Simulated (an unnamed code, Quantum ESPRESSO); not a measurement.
# Mo2NOS MXene, 1 layer: response to a perpendicular field, part 2 of 6

Aim: how Mo2NOS MXene, 1 layer screens a field along its normal, and what the field does to its bands.

Quantum ESPRESSO 7.5; plane-wave DFT, LDA, GBRV ultrasoft pseudopotentials; geometry and cross-check by the unnamed code with PAW datasets.

So far: Set-up; Geometry from the unnamed code.

**3. SCF with pw.x: no field**

The zero-field run is the reference. tefield and dipfield are on already, so that all runs share k-points and boundary.

Level of this step: plane-wave DFT, LDA, GBRV ultrasoft pseudopotentials (Quantum ESPRESSO 7.5).

The input, f0.in:

```
&control
  prefix = 'f0'
  outdir = './out'
  pseudo_dir = './pseudo'
  calculation = 'scf'
  tprnfor = .true.
  tefield = .true.
  dipfield = .true.
/
&system
  ibrav = 0
  nat = 5
  ntyp = 4
  ecutwfc = 40
  ecutrho = 200
  occupations = 'smearing'
  smearing = 'fd'
  degauss = 0.004
  edir = 3
  emaxpos = 0.97
  eopreg = 0.04
  eamp = 0.0
/
&electrons
  conv_thr = 1e-09
  mixing_beta = 0.4
  electron_maxstep = 120
  mixing_mode = 'plain'
/
ATOMIC_SPECIES
  S   32.0600  s_lda_v1.4.uspp.F.UPF
  Mo  95.9500  mo_lda_v1.uspp.F.UPF
  N   14.0070  n_lda_v1.2.uspp.F.UPF
  O   15.9990  o_lda_v1.2.uspp.F.UPF
CELL_PARAMETERS angstrom
  2.97966934869045 0.00000000000000 0.00000000000000
  -1.48983467434522 2.58046935084376 0.00000000000000
  0.00000000000000 0.00000000000000 22.20122516460000
ATOMIC_POSITIONS crystal
  S   0.333333333333 0.666666666667 0.376055714362
  Mo  0.666666666667 0.333333333333 0.449936453234
  N   0.000000000000 -0.000000000000 0.515756787944
  Mo  0.333333333333 0.666666666667 0.574139334190
  O   0.666666666667 0.333333333333 0.625251747570
K_POINTS automatic
  12 12 1 0 0 0
```

Started as:

```sh
OMP_NUM_THREADS=1 mpirun -n 4 pw.x -nk 4 -in f0.in > f0.out
```

Log:

```text
Program PWSCF v.7.5 starts
[citation notice left out]

     Parallel version (MPI & OpenMP), running on       4 processor cores
     Number of MPI processes:                 4
     Threads/MPI process:                     1

     MPI processes distributed on     1 nodes
[...]
Current dimensions of program PWSCF are:
     Max number of different atomic species (ntypx) = 10
     Max number of k-points (npk) =  40000
     Max angular momentum in pseudopotentials (lmaxx) =  4
     Presently no symmetry can be used with electric field

     K-points division:     npool     =       4
     Subspace diagonalization in iterative solution of the eigenvalue problem:
     a serial algorithm will be used

     G-vector sticks info
     --------------------
     sticks:   dense  smooth     PW     G-vecs:    dense   smooth      PW
     Sum         433     349    121                55077    39373    8067

     Using Slab Decomposition

     bravais-lattice index     =            0
     lattice parameter (alat)  =       5.6308  a.u.
     unit-cell volume          =    1151.9678 (a.u.)^3
     number of atoms/cell      =            5
     number of atomic types    =            4
     number of electrons       =        45.00
     number of Kohn-Sham states=           28
     kinetic-energy cutoff     =      40.0000  Ry
     charge density cutoff     =     200.0000  Ry
     scf convergence threshold =      1.0E-09
     mixing beta               =       0.4000
     number of iterations used =            8  plain     mixing
     Exchange-correlation= SLA  PZ   NOGX NOGC
                           (   1   1   0   0   0   0   0)

     celldm(1)=   5.630759  celldm(2)=   0.000000  celldm(3)=   0.000000
     celldm(4)=   0.000000  celldm(5)=   0.000000  celldm(6)=   0.000000

     crystal axes: (cart. coord. in units of alat)
               a(1) = (   1.000000   0.000000   0.000000 )
               a(2) = (  -0.500000   0.866025   0.000000 )
               a(3) = (   0.000000   0.000000   7.450902 )

     reciprocal axes: (cart. coord. in units 2 pi/alat)
               b(1) = (  1.000000  0.577350 -0.000000 )
               b(2) = (  0.000000  1.154701  0.000000 )
               b(3) = (  0.000000 -0.000000  0.134212 )

     PseudoPot. # 1 for S  read from file:
     ./pseudo/s_lda_v1.4.uspp.F.UPF
     Pseudo is Ultrasoft + core correction, Zval =  6.0
     Generated by new atomic code, or converted to UPF format
     Using radial grid of  907 points,  6 beta functions with:
                l(1) =   0
                l(2) =   0
                l(3) =   1
                l(4) =   1
                l(5) =   2
                l(6) =   2
     Q(r) pseudized with  8 coefficients,  rinner =    1.300   1.300   1.300
                                                       1.300   1.300

     PseudoPot. # 2 for Mo read from file:
     ./pseudo/mo_lda_v1.uspp.F.UPF
     Pseudo is Ultrasoft + core correction, Zval = 14.0
     Generated by new atomic code, or converted to UPF format
     Using radial grid of  889 points,  6 beta functions with:
                l(1) =   0
                l(2) =   0
                l(3) =   1
                l(4) =   1
                l(5) =   2
                l(6) =   2
     Q(r) pseudized with  6 coefficients,  rinner =    1.000   1.000   1.000
                                                       1.000   1.000

     PseudoPot. # 3 for N  read from file:
     ./pseudo/n_lda_v1.2.uspp.F.UPF
     Pseudo is Ultrasoft + core correction, Zval =  5.0
     Generated by new atomic code, or converted to UPF format
     Using radial grid of  729 points,  4 beta functions with:
                l(1) =   0
                l(2) =   0
                l(3) =   1
                l(4) =   1
     Q(r) pseudized with  8 coefficients,  rinner =    0.900   0.900   0.900

     PseudoPot. # 4 for O  read from file:
     ./pseudo/o_lda_v1.2.uspp.F.UPF
     Pseudo is Ultrasoft + core correction, Zval =  6.0
     Generated by new atomic code, or converted to UPF format
     Using radial grid of  737 points,  5 beta functions with:
                l(1) =   0
                l(2) =   0
                l(3) =   1
                l(4) =   1
                l(5) =   2
     Q(r) pseudized with  8 coefficients,  rinner =    0.900   0.900   0.900
                                                       0.900   0.900

     atomic species   valence    mass     pseudopotential
     S                 6.00    32.06000     S ( 1.00)
     Mo               14.00    95.95000     Mo( 1.00)
     N                 5.00    14.00700     N ( 1.00)
     O                 6.00    15.99900     O ( 1.00)

     No symmetry found

   Cartesian axes

     site n.     atom                  positions (alat units)
         1        S      tau(   1) = (  -0.0000000   0.5773503   2.8019544  )
         2        Mo     tau(   2) = (   0.5000000   0.2886751   3.3524325  )
         3        N      tau(   3) = (   0.0000000   0.0000000   3.8428534  )
         4        Mo     tau(   4) = (  -0.0000000   0.5773503   4.2778561  )
         5        O      tau(   5) = (   0.5000000   0.2886751   4.6586897  )

     number of k points=    74  Fermi-Dirac smearing, width (Ry)=  0.0040
                       cart. coord. in units 2pi/alat
        k(    1) = (   0.0000000   0.0000000   0.0000000), wk =   0.0138889
        k(    2) = (   0.0000000   0.0962250   0.0000000), wk =   0.0277778
        k(    3) = (   0.0000000   0.1924501   0.0000000), wk =   0.0277778
        k(    4) = (   0.0000000   0.2886751   0.0000000), wk =   0.0277778
        k(    5) = (   0.0000000   0.3849002   0.0000000), wk =   0.0277778
        k(    6) = (   0.0000000   0.4811252   0.0000000), wk =   0.0277778
        k(    7) = (   0.0000000  -0.5773503   0.0000000), wk =   0.0138889
        k(    8) = (   0.0833333   0.0481125   0.0000000), wk =   0.0277778
        k(    9) = (   0.0833333   0.1443376   0.0000000), wk =   0.0277778
        k(   10) = (   0.0833333   0.2405626   0.0000000), wk =   0.0277778
[...]
k(   74) = (  -0.5000000  -0.8660254   0.0000000), wk =   0.0138889

     Dense  grid:    55077 G-vectors     FFT dimensions: (  25,  25, 192)

     Smooth grid:    39373 G-vectors     FFT dimensions: (  24,  24, 180)

     Initial potential from superposition of free atoms

     starting charge      44.9983, renormalised to      45.0000

     negative rho (up, down):  3.323E-03 0.000E+00

[...]
estimated scf accuracy    <       0.01116825 Ry

     iteration #  7     ecut=    40.00 Ry     beta= 0.40
[...]
negative rho (up, down):  3.630E-03 0.000E+00

[...]
Dipole               -0.1020 Ry au,         -0.2592 Debye
[...]
total energy              =    -355.67094682 Ry
     estimated scf accuracy    <       0.00127362 Ry

     iteration #  8     ecut=    40.00 Ry     beta= 0.40
[...]
negative rho (up, down):  3.662E-03 0.000E+00

[...]
Dipole               -0.0996 Ry au,         -0.2531 Debye
[...]
total energy              =    -355.67107722 Ry
     estimated scf accuracy    <       0.00030955 Ry

     iteration #  9     ecut=    40.00 Ry     beta= 0.40
[...]
negative rho (up, down):  3.665E-03 0.000E+00

[...]
Dipole               -0.1004 Ry au,         -0.2551 Debye
[...]
total energy              =    -355.67113678 Ry
     estimated scf accuracy    <       0.00008358 Ry

     iteration # 10     ecut=    40.00 Ry     beta= 0.40
[...]
negative rho (up, down):  3.668E-03 0.000E+00

[...]
Dipole               -0.1006 Ry au,         -0.2556 Debye
[...]
total energy              =    -355.67114720 Ry
     estimated scf accuracy    <       0.00000166 Ry

     iteration # 11     ecut=    40.00 Ry     beta= 0.40
[...]
negative rho (up, down):  3.668E-03 0.000E+00

[...]
Dipole               -0.1003 Ry au,         -0.2549 Debye
[...]
total energy              =    -355.67114854 Ry
     estimated scf accuracy    <       0.00000187 Ry

     iteration # 12     ecut=    40.00 Ry     beta= 0.40
[...]
negative rho (up, down):  3.669E-03 0.000E+00

[...]
Dipole               -0.1004 Ry au,         -0.2551 Debye
[...]
total energy              =    -355.67114899 Ry
     estimated scf accuracy    <       0.00000064 Ry

     iteration # 13     ecut=    40.00 Ry     beta= 0.40
[...]
negative rho (up, down):  3.669E-03 0.000E+00

[...]
Dipole               -0.1004 Ry au,         -0.2553 Debye
[...]
total energy              =    -355.67114902 Ry
     estimated scf accuracy    <       0.00000007 Ry

     iteration # 14     ecut=    40.00 Ry     beta= 0.40
[...]
negative rho (up, down):  3.669E-03 0.000E+00

[...]
Dipole               -0.1004 Ry au,         -0.2552 Debye
[...]
total energy              =    -355.67114905 Ry
     estimated scf accuracy    <       0.00000004 Ry

     iteration # 15     ecut=    40.00 Ry     beta= 0.40
[...]
negative rho (up, down):  3.669E-03 0.000E+00

[...]
Dipole               -0.1004 Ry au,         -0.2551 Debye
[...]
total energy              =    -355.67114905 Ry
     estimated scf accuracy    <          5.6E-09 Ry

     iteration # 16     ecut=    40.00 Ry     beta= 0.40
[...]
negative rho (up, down):  3.669E-03 0.000E+00

[...]
Dipole               -0.1005 Ry au,         -0.2553 Debye
[...]
End of self-consistent calculation

          k = 0.0000 0.0000 0.0000 (  4945 PWs)   bands (ev):

   -60.5511 -59.8906 -34.7379 -34.3793 -34.3793 -34.1021 -33.7252 -33.7252
   -17.3923 -14.4605 -12.9517  -6.2312  -4.4943  -4.4943  -4.1385  -2.1864
    -2.1864  -1.8509  -0.1238   0.0709   0.0709   0.7384   0.7384   1.5139
     1.5139   2.2060   4.1253   4.1253

          k = 0.0000 0.0962 0.0000 (  4935 PWs)   bands (ev):

   -60.5451 -59.8848 -34.7259 -34.4335 -34.3905 -34.0932 -33.7729 -33.7359
   -17.3403 -14.4140 -12.8869  -6.1029  -4.6627  -4.4204  -3.9124  -2.7706
    -2.2251  -1.6500  -0.5549  -0.2401   0.0501   0.9973   1.1269   1.4468
     1.5604   2.2748   3.9047   4.1650

          k = 0.0000 0.1925 0.0000 (  4944 PWs)   bands (ev):

   -60.5287 -59.8692 -34.6934 -34.5778 -34.4211 -34.0706 -33.9014 -33.7650
   -17.2153 -14.2894 -12.6750  -5.7996  -4.7963  -4.2488  -3.8422  -3.2270
    -2.3772  -2.2835  -1.0134  -0.4555  -0.0767   1.0877   1.2768   1.5182
     2.1049   2.4964   3.8088   4.2295

          k = 0.0000 0.2887 0.0000 (  4928 PWs)   bands (ev):

   -60.5061 -59.8477 -34.7720 -34.6461 -34.4625 -34.0767 -34.0369 -33.8046
   -17.0876 -14.1129 -12.2981  -5.5998  -4.8319  -4.1914  -4.1236  -3.5036
    -2.7745  -2.5400  -1.6275  -0.5088  -0.4101   1.0572   1.5727   1.7786
     2.6989   2.7434   4.2922   4.3157

          k = 0.0000 0.3849 0.0000 (  4922 PWs)   bands (ev):

   -60.4834 -59.8261 -34.9579 -34.6029 -34.5037 -34.2402 -34.0097 -33.8438
   -17.0112 -13.9133 -11.7984  -5.7236  -5.2786  -4.2497  -4.1598  -3.6374
    -3.1901  -2.5602  -1.8636  -0.7923  -0.5407   0.8327   2.1891   2.4689
     2.9678   3.1319   4.3597   4.6997

          k = 0.0000 0.4811 0.0000 (  4934 PWs)   bands (ev):

   -60.4667 -59.8103 -35.0913 -34.5747 -34.5336 -34.3551 -33.9882 -33.8723
   -16.9863 -13.7461 -11.3164  -6.2934  -5.3580  -4.4758  -4.2669  -3.8305
    -3.2408  -2.5170  -1.8337  -1.0008  -0.5386   0.6298   2.7994   3.1655
     3.4195   3.4957   4.3572   5.0240

[...]
the Fermi energy is     1.6646 ev

!    total energy              =    -355.67114905 Ry
     estimated scf accuracy    <          9.1E-10 Ry
     smearing contrib. (-TS)   =      -0.00229197 Ry
     internal energy E=F+TS    =    -355.66885708 Ry

     The total energy is F=E-TS. E is the sum of the following terms:
     one-electron contribution =   -3326.02281425 Ry
     hartree contribution      =    1665.80339073 Ry
     xc contribution           =     -59.33534109 Ry
     ewald contribution        =    1363.88579746 Ry
     electric field correction =       0.00011008 Ry

     convergence has been achieved in  16 iterations

     negative rho (up, down):  3.669E-03 0.000E+00

     Forces acting on atoms (cartesian axes, Ry/au):

     atom    1 type  1   force =     0.00000008    0.00000001    0.02300316
     atom    2 type  2   force =    -0.00000002   -0.00000008    0.00550205
     atom    3 type  3   force =     0.00000002   -0.00000006    0.00151308
     atom    4 type  2   force =    -0.00000012    0.00000005    0.00066564
     atom    5 type  4   force =     0.00000004    0.00000008   -0.03068393

     Total force =     0.038777     Total SCF correction =     0.000185

[...]
=------------------------------------------------------------------------------=
   JOB DONE.
=------------------------------------------------------------------------------=
[key lines of the parts left out:]
Dipole field         -0.0011 Ry au,
```

This step gave:

| Item | Value |
| --- | --- |
| free energy | -4839.1525 eV |
| energy at zero smearing | -4839.1369 eV |
| Fermi energy | 1.665 eV |
| dipole along the normal | -0.05315 e·Å |

The run needed 16 iterations to bring the estimated error under 1e-09 Ry; the largest force on any atom, held or free, is 0.79 eV/Å.

**4. Electrostatic potential**

The vacuum level is read from the electrostatic potential (plot_num = 11), averaged over planes.

The input, f0.pot.in:

```
&inputpp
  prefix = 'f0'
  outdir = './out'
  filplot = 'f0.pot.dat'
  plot_num = 11
/
```

Started as:

```sh
OMP_NUM_THREADS=1 mpirun -n 4 pp.x -in f0.pot.in > f0.pot.out
```

Numbers from this step:

```
work function of the upper face                                       : 6.606 eV
slope of the potential above                                          : 1.40e-5 eV/Å
upper vacuum line continued to the top atoms, over the Fermi level    : 6.606 eV
work function of the lower face                                       : 5.355 eV
slope of the potential below                                          : -2.83e-5 eV/Å
lower vacuum line continued to the bottom atoms, over the Fermi level : 5.355 eV
```

The vacuum is flat to 0.1 meV/Å, so its level is well defined. Inside the slab the curve depends on the local part of the pseudopotentials; only the vacuum level has a meaning of its own.

(Continued in part 3 of 6.)

[Logs are printed without paths, hosts, clocks, repeated set-up lines and the standing remarks that a program may print on its own settings, such as how far it seeks lower states.]

[Hosts, paths, dates, database ids (printed as entryN), source tags and the programs' standing remarks are cut or masked in the printed files.]

[Maps of the electrostatic potential energy from the unnamed code leave out the sawtooth potential of an applied field or a dipole correction, so their vacuum need not be flat; planar profiles and work functions include it.]
